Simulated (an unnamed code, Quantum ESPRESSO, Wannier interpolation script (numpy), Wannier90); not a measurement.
# honeycomb Sb sheet capped with H on both sides: spin Hall conductivity from Wannier functions

Wanted: a Wannier model of honeycomb Sb sheet capped with H on both sides with spin–orbit coupling and its spin Hall conductivity.

Main program and level: unnamed code; PBE, plane waves, spinors with spin–orbit coupling; Wannier interpolation.

## 1. Starting point

The cell holds 4 atoms: 2 Sb and 2 H. Its edges and angles: a = 5.097 Å, b = 5.097 Å, c = 16.550 Å, α = 90.0°, β = 90.0°, γ = 120.0°. own sheet built from covalent radii, 13 A of vacuum; start for a relaxation. Vacuum lies along c.

 

## 2. Coarse relaxation

The built sheet is only a guess, so atoms and in-plane cell are relaxed first, cheaply: no spin–orbit coupling and a coarse mesh. The height of the cell is held.

The input, input.yaml:

```yaml
crystal:
  lattice:
    - [5.096572, 0.0, 0.0]
    - [-2.548286, 4.413761, 0.0]
    - [0.0, 0.0, 16.55]
  atoms:
    - { symbol: Sb, position: [0.33333333, 0.66666667, 0.50453172] }
    - { symbol: Sb, position: [0.66666667, 0.33333333, 0.49546828] }
    - { symbol: H, position: [0.33333333, 0.66666667, 0.60725076] }
    - { symbol: H, position: [0.66666667, 0.33333333, 0.39274924] }
kpoints:
  mp_grid: { grid: [4, 4, 1] }
scf:
  occupations: { method: fermi_dirac, width: 0.05 }
  max_iter: 100
  lower_state_search: "off"
hamiltonian:
  xc: pbe
  pseudopotentials: { kind: paw, paw: { folder: soft_1 } }
relax:
  adjacent_minimum: "off"
  f_tol: 0.05
  max_steps: 40
  cell: { fix: [c, alpha, beta] }
```

On the command line:

```sh
> dft run input.yaml --threads 4 --pin off --max-ram 10240MiB --backend cpu --events-out ev --progress --plain --runs-dir out
```

Numbers of over 12 decimals in the logs are rounded to 6 here.

Output:

```text
Engine: dft, aarch64-unknown-linux-gnu
Pseudopotentials: kind: paw
Pseudopotential: Sb, paw, valence charge 15, recommended cutoff 420 eV (normal), soft_1/Sb.paw
Pseudopotential: H, paw, valence charge 1, recommended cutoff 420 eV (normal), soft_1/H.paw
Functional definition: PBE
  parameter kappa = 0.804
  parameter beta = 0.066725
  exchange = pbe_x(kappa = kappa, mu = beta*pi^2/3)
[...]
cell:  # Å, volume = 399.8284 Å³
    - [5.281685, 0.0, 0]
    - [-2.640843, 4.574074, 0]
    - [0, 0, 16.55]
  atoms:
    - { symbol: Sb, position: [0.333333, 0.666667, 0.497507] }
    - { symbol: Sb, position: [0.666667, 0.333333, 0.502493] }
    - { symbol: H, position: [0.333333, 0.666667, 0.601677] }
    - { symbol: H, position: [0.666667, 0.333333, 0.398323] }
[key lines of the parts left out:]
SCF converged after 6 iterations
Free energy (F): -12999.952870 eV
Fermi energy:    -1.516409 eV
P = ⅓ Tr σ = 0.0207 GPa (0.207 kbar)
```

Elapsed: 3.2 s, on 4 threads of Arm Neoverse V1, shared host; peak memory 0.52 GiB.

The steps of the relaxation:

```csv
step,energy less that of the first step (eV),largest force component (eV/Å),pressure (GPa),volume (Å³)
1,0.0000,0.8449,0.86,372.29
2,-0.1124,0.6417,0.09,387.35
3,-0.1578,0.1153,0.07,394.86
4,-0.1614,0.0115,0.02,399.83
5*,-0.1636,0.0107,0.02,399.83
```

Relaxation steps marked * repeat the geometry before them on a plane-wave basis chosen anew for their cell, so energy and pressure can jump there.

Forces are held to the 12 operations that the run works with; a distortion that breaks them can't arise in this run.

```csv
cell as run,before,after,change
a (Å),5.097,5.282,+3.6 %
b (Å),5.097,5.282,+3.6 %
```

The atoms that moved most (Å, along periodic axes as changes of fractional coordinates times the final cell, across vacuum about the mean position):

```csv
atom,dx,dy,dz,length
Sb1,0.000,0.000,-0.116,0.116
Sb2,0.000,0.000,0.116,0.116
H4,0.000,0.000,0.092,0.092
H3,0.000,0.000,-0.092,0.092
```

The relaxed structure:

```xyz
4
Lattice="5.2817 0.0000 0.0000 -2.6408 4.5741 0.0000 0.0000 0.0000 16.5500" Properties=species:S:1:pos:R:3
Sb    0.0000    3.0494    8.2337
Sb    2.6408    1.5247    8.3163
H     0.0000    3.0494    9.9578
H     2.6408    1.5247    6.5922
```

## 3. Relaxation

A finer mesh and a tighter force limit carry the relaxation on; a new start also renews the basis for the changed cell.

input.yaml, the sections that differ from step 2:

```yaml
crystal:
  lattice:
    - [5.2816851663, 0.0, 0.0]
    - [-2.6408425831, 4.5740735288, 0.0]
    - [0.0, 0.0, 16.55]
  atoms:
    - { symbol: Sb, position: [0.3333333333, 0.6666666667, 0.4975065636] }
    - { symbol: Sb, position: [0.6666666667, 0.3333333333, 0.5024934364] }
    - { symbol: H, position: [0.3333333333, 0.6666666667, 0.601677372] }
    - { symbol: H, position: [0.6666666667, 0.3333333333, 0.398322628] }
kpoints:
  mp_grid: { grid: [5, 5, 1] }
relax:
  adjacent_minimum: "off"
  f_tol: 0.01
  max_steps: 60
  cell: { fix: [c, alpha, beta] }
# scf, hamiltonian: as in step 2
```

Output:

```text
[...]
Crystal: 4 atoms, lattice volume = 399.828 Å³
Basis set: ecut = 420 eV, 7801 PW (Γ), exchange–correlation on 72×72×240 points (8 copies of the dense FFT grid, shifted against one another)
Bands: 20, of which v1, the nominal top of the filled ones, is band 16 counted from 1 (15 counted from 0)
Symmetry: 12 space group operations
[...]
k-points: 5 of 25
[...]
--- Relaxed structure (1 steps of the walk, 1 accepted, 1 SCFs on fresh bases) ---
[...]
cell:  # Å, volume = 399.8284 Å³
    - [5.281685, -2.886766473909106e-11, 0.0]
    - [-2.640843, 4.574074, 0.0]
    - [0.0, 0.0, 16.55]
  atoms:
    - { symbol: Sb, position: [0.333333, 0.666667, 0.497507] }
    - { symbol: Sb, position: [0.666667, 0.333333, 0.502493] }
    - { symbol: H, position: [0.333333, 0.666667, 0.601677372] }
    - { symbol: H, position: [0.666667, 0.333333, 0.398322628] }
[key lines of the parts left out:]
SCF converged after 8 iterations
Free energy (F): -12999.987177 eV
Fermi energy:    -1.519642 eV
P = ⅓ Tr σ = -0.0178 GPa (-0.178 kbar)
```

Wall time 1.8 s (4 threads); peak memory 0.56 GiB; 6.3 s of CPU time.

Little changed from the start: no atom moved by 0.005 Å and no cell edge by 0.1 %.

## 4. The state with spin–orbit coupling

A spin Hall current needs spin–orbit coupling here, so the states are spinors from the start. The run fixes the density and the energy scale for the windows of the Wannier step. A path through the zone is solved too, as a test for the model.

input.yaml: that of step 3 with these lines changed.

```diff
@@ -12,5 +12,13 @@
   mp_grid: { grid: [5, 5, 1] }
+  band_path:
+    path:
+      - [0.0, 0.0, 0.0]
+      - [0.5, 0.0, 0.0]
+      - [0.3333333333, 0.3333333333, 0.0]
+      - [0.0, 0.0, 0.0]
+    npoints: 15
 scf:
   occupations: { method: fermi_dirac, width: 0.05 }
-  max_iter: 100
+  n_extra_bands: 10
+  max_iter: 120
   lower_state_search: "off"
@@ -18,7 +26,10 @@
   xc: pbe
-  pseudopotentials: { kind: paw, paw: { folder: soft_1 } }
-relax:
-  adjacent_minimum: "off"
-  f_tol: 0.01
-  max_steps: 60
-  cell: { fix: [c, alpha, beta] }
+  pseudopotentials: { kind: paw_fr, paw: { folder: soft_1 } }
+magnetization:
+  noncollinear: true
+  spin_orbit: true
+output:
+  write_bands: true
+  eigenvalues: true
+checkpoint:
+  write: ck
```

Output:

```text
[...]
non-collinear run that drives no moment, with spin-orbit: no starting moment large enough to seed its density (crystal.atoms[].spin), no starting occupations that ask for one, no magnetisation constraint and no magnetic field, so the semilocal B_xc is pinned to zero
Crystal: 4 atoms, lattice volume = 399.828 Å³
Basis set: ecut = 420 eV, 7801 PW (Γ)
Bands: 42, of which v1, the nominal top of the filled ones, is band 32 counted from 1 (31 counted from 0)
Symmetry: 12 space group operations + 12 with time reversal
[...]
k-points: 5 of 25
Projection manifold: j_resolved (fully-relativistic pseudo-atomic orbitals)
[...]
SCF iter   1: F=—  HF=-13005.329736 eV  |F-HF|=—  |Δ(HF+E_count)|=         —  Δρ=2.04e-2  dr2=1.60e0  dr2_m=0.00e0 (ungated)  ethr=3.10e-3  |M|=0.00e0 ∫|m|=0.00e0 μB  |m|>n=0.0e0 m-floor=0.0e0 τ_xc=0.0e0  β_m=0.30  ⟨swp⟩=13.2  Hψ=703  notcnv=0
[...]
spin=Noncollinear: Resta preconditioning applied to the charge; magnetization (m_x, m_y, m_z) channels mix plain (no charge-response kernel on spin).
SCF iter   2: F=—  HF=-13004.996624 eV  |F-HF|=—  |Δ(HF+E_count)|=   3.33e-1  Δρ=1.24e-2  dr2=5.88e-1  dr2_m=0.00e0 (ungated)  ethr=3.10e-3  |M|=0.00e0 ∫|m|=0.00e0 μB  |m|>n=0.0e0 m-floor=0.0e0 τ_xc=0.0e0  β_m=0.52  ⟨swp⟩=2.8  Hψ=168  notcnv=0  defer=8
[...]
SCF iter   7: F=-13004.810649 eV  HF=-13004.810649 eV  |F-HF|=8.65e-9  |Δ(HF+E_count)|=   1.68e-7  Δρ=1.71e-6  dr2=1.42e-8  dr2_m=0.00e0 (ungated)  ethr=3.13e-10  |M|=0.00e0 ∫|m|=0.00e0 μB  |m|>n=0.0e0 m-floor=0.0e0 τ_xc=0.0e0  ⟨swp⟩=13.4  Hψ=445  notcnv=0
SCF 1 converged in 7 iterations: F = -13004.810649 eV  dr2 = 1.42e-8
[...]
NSCF: frozen V_eff on 46 k-points
SCF converged after 7 iterations
Magnetization: |M| = 0.0000 μB,  M = (+0.0000, +0.0000, +0.0000) μB
Absolute magnetization: 0.0000 μB (∫|m|)
  site 0: m = (+0.0000, +0.0000, +0.0000) μB, |m| = 0.0000 μB  (R = 0.71 Å)
  site 1: m = (+0.0000, +0.0000, +0.0000) μB, |m| = 0.0000 μB  (R = 0.71 Å)
  site 2: m = (+0.0000, +0.0000, +0.0000) μB, |m| = 0.0000 μB  (R = 0.71 Å)
  site 3: m = (+0.0000, +0.0000, +0.0000) μB, |m| = 0.0000 μB  (R = 0.71 Å)
Free energy (F): -13004.810649 eV
[...]
Internal energy: -13004.810649 eV  (E = F + TS)
E sigma→0 (E₀):  -13004.810649 eV
Entropy (-TS):   -0.000000 eV (-0.000 meV/atom)
Fermi energy:    -1.581834 eV
[...]
--- Band table (eV; the first three rows and the last of 5) ---
  k-point 0: bands = [... 28 lower, -4.4207, -4.4207, -4.1568, -4.1568, -0.9280, -0.9280, -0.5671, -0.5671, ... 6 higher]
  k-point 1: bands = [... 28 lower, -4.5760, -4.5760, -3.7379, -3.7379, -0.6998, -0.6998, 0.0020, 0.0020, ... 6 higher]
  k-point 2: bands = [... 28 lower, -4.9072, -4.9072, -3.3375, -3.3375, 0.2221, 0.2221, 1.0094, 1.0094, ... 6 higher]
  k-point 4: bands = [... 28 lower, -5.2770, -5.2770, -2.3204, -2.3204, -0.4135, -0.4135, 1.2730, 1.2730, ... 6 higher]
```

The job ended after 30 s (4 threads; peak memory 1.4 GiB; 2 min of CPU time).

Read from the output:

```
Fermi energy                      : -1.582 eV
gap, the smaller of mesh and path : 0.424 eV
```

The run, held to time reversal, converged; its Fermi energy lies at -1.58 eV on this program's zero.

## 5. Topological invariants

The run restarts from the converged density, follows the filled states over planes of the zone, and reads parities where the symmetry of the state allows it.

input.yaml: that of step 4 with these lines changed.

```diff
@@ -12,9 +12,2 @@
   mp_grid: { grid: [5, 5, 1] }
-  band_path:
-    path:
-      - [0.0, 0.0, 0.0]
-      - [0.5, 0.0, 0.0]
-      - [0.3333333333, 0.3333333333, 0.0]
-      - [0.0, 0.0, 0.0]
-    npoints: 15
 scf:
@@ -30,6 +23,5 @@
   spin_orbit: true
+checkpoint:
+  read: ck
 output:
-  write_bands: true
-  eigenvalues: true
-checkpoint:
-  write: ck
+  topological_invariants: true
```

Output:

```text
[...]
Crystal: 4 atoms, lattice volume = 399.828 Å³
Basis set: ecut = 420 eV, 7801 PW (Γ)
Bands: 42, of which v1, the nominal top of the filled ones, is band 32 counted from 1 (31 counted from 0)
Symmetry: 12 space group operations + 12 with time reversal
[...]
k-points: 5 of 25
[...]
--- Topological invariants of the lowest 32 bands, as many as the electrons (of this functional, at the state reached) ---
  two sampled axes: the sheet's index is ν = 1
  bands 32 and 33 are separated throughout the plane, as estimated from the states at the SCF's k-points
  smallest direct gap kept (no minimum is searched for): 0.4270 eV, known to 1.6e-3 eV, at k = (0.3354, 0.3354, 0.0000) in reciprocal vectors
  plane       ν
  k3 = 0      1
[key lines of the parts left out:]
Converged-ψ floor refinement (derivative, response, wavefunction or occupation consumer): ⟨swp⟩=7.2  Hψ=935  notcnv=0
SCF converged after 2 iterations
Magnetization: |M| = 0.0000 μB,  M = (+0.0000, +0.0000, +0.0000) μB
Free energy (F): -13004.810649 eV
Fermi energy:    -1.581811 eV
```

The job ended after 20 s (4 threads; peak memory 1.2 GiB).

Planes of the zone:

```csv
normal,place,result
b3,centre,ν = 1
```

Odd-parity filled bands at the time-reversal-invariant points:

```csv
k,odd bands
"(0.0, 0.0, 0.0)",14
"(0.0, 0.5, 0.0)",16
"(0.5, 0.0, 0.0)",16
"(0.5, 0.5, 0.0)",16
```

The Z₂ index is 1: the filled bands are those of a quantum spin Hall system, with protected edge states across the direct gap.

## 6. Wannier functions

The dense sums are done on a tight-binding model made from this coarse mesh. The frozen window covers the Fermi energy, where the model has to be best; the outer window reaches high to give the trial orbitals states to project on.

Trial orbitals: Sb 5s, Sb 5p and H 1s (20 spinor functions). The windows are counted from -1.31 eV, midway between the highest filled and the lowest empty state of the run before: outer to 10.0 eV above it, frozen to 2.7 eV.

input.yaml: that of step 5 with these lines changed.

```diff
@@ -26,2 +26,9 @@
 output:
-  topological_invariants: true
+  wannier:
+    kmesh: [3, 3, 1]
+    projections:
+      - { species: Sb, l: s, shell: 5 }
+      - { species: Sb, l: p, shell: 5 }
+      - { species: H, l: s, shell: 1 }
+    seedname: w
+    disentanglement: { window: [-13.07, 8.69], frozen_window: [-13.07, 1.43] }
```

Output:

```text
[...]
Crystal: 4 atoms, lattice volume = 399.828 Å³
Basis set: ecut = 420 eV, 7801 PW (Γ)
Bands: 42, of which v1, the nominal top of the filled ones, is band 32 counted from 1 (31 counted from 0)
Symmetry: 12 space group operations + 12 with time reversal
[...]
k-points: 5 of 25
Projection manifold: j_resolved (fully-relativistic pseudo-atomic orbitals)
[...]
SCF iter   2: F=-13004.810649 eV  HF=-13004.810649 eV  |F-HF|=2.10e-9  |Δ(HF+E_count)|=  5.00e-10  Δρ=9.81e-7  dr2=4.52e-9  dr2_m=0.00e0 (ungated)  ethr=3.70e-11  |M|=0.00e0 ∫|m|=0.00e0 μB  |m|>n=0.0e0 m-floor=0.0e0 τ_xc=0.0e0  ⟨swp⟩=9.8  Hψ=438  notcnv=0
SCF 1 converged in 2 iterations: F = -13004.810649 eV  dr2 = 4.52e-9
[...]
WARN: eigensolver did not converge in 5 slots of this pass, the one above among them; of largest residual over every band (k=0): 2 band(s) unlocked (lowest unlocked band 40, counted from 0; max residual 4.62e-5 eV among the unlocked bands, 4.62e-5 eV over every band); of lowest unlocked band (k=3): band 38
the Wannier pass solved 5 of the 9 points of its mesh, and has the states at the others by symmetry: states obtained by the crystal's operations at points that were solved too leave a residual of 2.18e-13 eV (read by the count's bands and the next), within 1.11e-5 eV
[...]
SCF converged after 2 iterations
Magnetization: |M| = 0.0000 μB,  M = (+0.0000, +0.0000, +0.0000) μB
Absolute magnetization: 0.0000 μB (∫|m|)
  site 0: m = (+0.0000, +0.0000, +0.0000) μB, |m| = 0.0000 μB  (R = 0.71 Å)
  site 1: m = (+0.0000, +0.0000, +0.0000) μB, |m| = 0.0000 μB  (R = 0.71 Å)
  site 2: m = (+0.0000, +0.0000, +0.0000) μB, |m| = 0.0000 μB  (R = 0.71 Å)
  site 3: m = (+0.0000, +0.0000, +0.0000) μB, |m| = 0.0000 μB  (R = 0.71 Å)
Free energy (F): -13004.810649 eV
[...]
Internal energy: -13004.810649 eV  (E = F + TS)
E sigma→0 (E₀):  -13004.810649 eV
Entropy (-TS):   -0.000000 eV (-0.000 meV/atom)
Fermi energy:    -1.581811 eV
[...]
--- Band table (eV; the first three rows and the last of 5) ---
  k-point 0: bands = [... 28 lower, -4.4207, -4.4207, -4.1568, -4.1568, -0.9280, -0.9280, -0.5671, -0.5671, ... 6 higher]
  k-point 1: bands = [... 28 lower, -4.5760, -4.5760, -3.7379, -3.7379, -0.6998, -0.6998, 0.0021, 0.0021, ... 6 higher]
  k-point 2: bands = [... 28 lower, -4.9072, -4.9072, -3.3375, -3.3375, 0.2221, 0.2221, 1.0094, 1.0094, ... 6 higher]
  k-point 4: bands = [... 28 lower, -5.2770, -5.2770, -2.3203, -2.3203, -0.4134, -0.4134, 1.2730, 1.2730, ... 6 higher]
```

Wall time 67 s (4 threads); peak memory 2.1 GiB.

The run warns that some states missed the solver's threshold; the test on the path below shows whether that reached the model.

The run wrote the overlaps, projections and energies for the next step.

## 7. Interpolation on dense meshes

Now the model is summed over the zone. Several meshes show the convergence; the finer ones use the symmetry of the state to skip equivalent points.

A script picks the subspace from the projections, lowers the spread by a short descent, and takes spin and orbital operators from the orthonormalised projections. Pairs of states closer than 0.02 eV are damped in the spin and orbital sums (the key broadening serves the optics alone). Meshes are rounded to multiples of the Wannier mesh, and the results are averaged over the point group, which imposes its zeros and equalities. The tops of the windows are set anew from the energies on the Wannier mesh. The cell holds 16.6 Å along the normal, vacuum included. Logs give S/cm of that cell; tables and results give the sheet's conductance, and components with a current or field along the normal have no meaning.

The input, berry.in:

```
seed = w
model = projections
fermi_energy = -1.30962
temperature = 100
threads = 4
meshes = 36 36 1  75 75 1  114 114 1
reduce_mesh = true
outer_window = -13.07 8.62
frozen_window = -13.07 1.80
subspace_iterations = 15
spread_steps = 150
start = atomic
broadening = 0.05
bands_file = bands.tsv
path = 0 0 0  0.5 -0 0  0.33333333 0.33333333 0  0 0 0
check_window = 1.71
```

On the command line:

```sh
> python berry.py berry.in
```

Output:

```text
Wannier interpolation of Berry-phase quantities

 bands 84, functions 20, k-points 9 (3 3 1), neighbours 8
 states in the outer window: 54 to 62; frozen: 18 to 18
 subspace: Omega_I = 36.6035 A^2 after 15 iterations; least singular value of the projections 4.42e-01; spread descent 37 steps; share on the trial orbitals 0.9659
 total spread 43.7561 A^2
   n      centre (A)                     spread (A^2)
   1    0.0000    3.5879    8.4428     2.1221
   2    0.0000    3.5879    8.4428     2.1221
   3    2.6408    0.9862    8.1072     2.1221
   4    2.6408    0.9862    8.1072     2.1221
   5    0.0000    3.0831    7.2940     2.6390
   6    0.0000    3.0831    7.2940     2.6390
[...]
sums are averaged over 24 operations of the point group (12 with time reversal)

 bands on the path within 1.71 eV of the Fermi level: miss against the run's own, r.m.s. 72.7 meV, largest 196 meV (304 levels)
 model ready after 1 s

 anomalous Hall conductivity at the Fermi level (S/cm)
   mesh            T = 0: yz          zx          xy    |  T: yz          zx          xy       seconds   points summed
   36   36    1          0.0         0.0         0.0  |         0.0         0.0         0.0       0.4      1296
   75   75    1          0.0         0.0         0.0  |         0.0         0.0         0.0       0.2       585
  114  114    1          0.0         0.0         0.0  |         0.0         0.0         0.0       0.4      1260
 mesh 36 36 1: spin Hall z:xy x:yz y:zx     240.0      -1.2       1.3; orbital     162.4      19.5      10.6; Nernst   0.000   0.000   0.000
 mesh 75 75 1: spin Hall z:xy x:yz y:zx     224.3      -1.2       1.2; orbital     158.7      19.6       9.4; Nernst   0.000   0.000   0.000
 mesh 114 114 1: spin Hall z:xy x:yz y:zx     224.3      -1.2       1.2; orbital     158.7      19.6       9.4; Nernst   0.000   0.000   0.000
 largest part removed by the averaging on the shifted mesh 36 36 1 (noise of model and mesh): ahc 0, shc 0, ohc 3

 at the Fermi level, T = 100 K: states below 12.000, density of states 0.000 /eV a cell
[...]
plasma energies xx yy zz (eV):    0.000    0.000    0.000
[...]
spin Hall conductivity ((hbar/e) S/cm); rows current, columns field
   x        -2.3        0.0        0.0
             0.0        2.3       -1.2
             0.0       -1.2        0.0
   y         0.0        2.3        1.2
             2.3        0.0        0.0
             1.2        0.0        0.0
   z         0.0      224.3        0.0
          -224.3        0.0        0.0
             0.0        0.0        0.0
 orbital (atom-centred) Hall conductivity ((hbar/e) S/cm); rows current, columns field
   x       -69.4        0.0        0.0
             0.0       69.4       19.6
             0.0       -9.4        0.0
   y         0.0       69.4      -19.6
            69.4        0.0        0.0
             9.4        0.0        0.0
   z         0.0      158.7        0.0
          -158.7        0.0        0.0
             0.0        0.0        0.0
[...]
done after 2 s
```

Elapsed: 2 s, on 4 threads; peak memory 0.1 GiB.

The model misses the run's bands near the Fermi energy by more than 50 meV r.m.s. or 400 meV, so its sums are not taken as properties.

This step gave:

- least singular value of the projections: 0.4424
- miss along the path near the Fermi energy, r.m.s.: 0.07265 eV
- miss along the path near the Fermi energy, largest: 0.1960 eV

(Part 1 of 2 ends here.)

[Logs and program files are shortened in this print: banners, set-up blocks, solver, clock and traceback lines can be left out without a mark of their own.]

[Logs are printed without paths, hosts, clocks, repeated set-up lines and the standing remarks that a program may print on its own settings, such as how far it seeks lower states.]

[Hosts, paths, dates, database ids (printed as entryN), source tags and the programs' standing remarks are cut or masked in the printed files.]

[Where a cell is said to come from a database of computed structures, the database is the Materials Project.]

[Lattice constants of own cells that a recipe calls measured were typed without a cited source.]

[This study's Quantum ESPRESSO runs used version 7.5.]
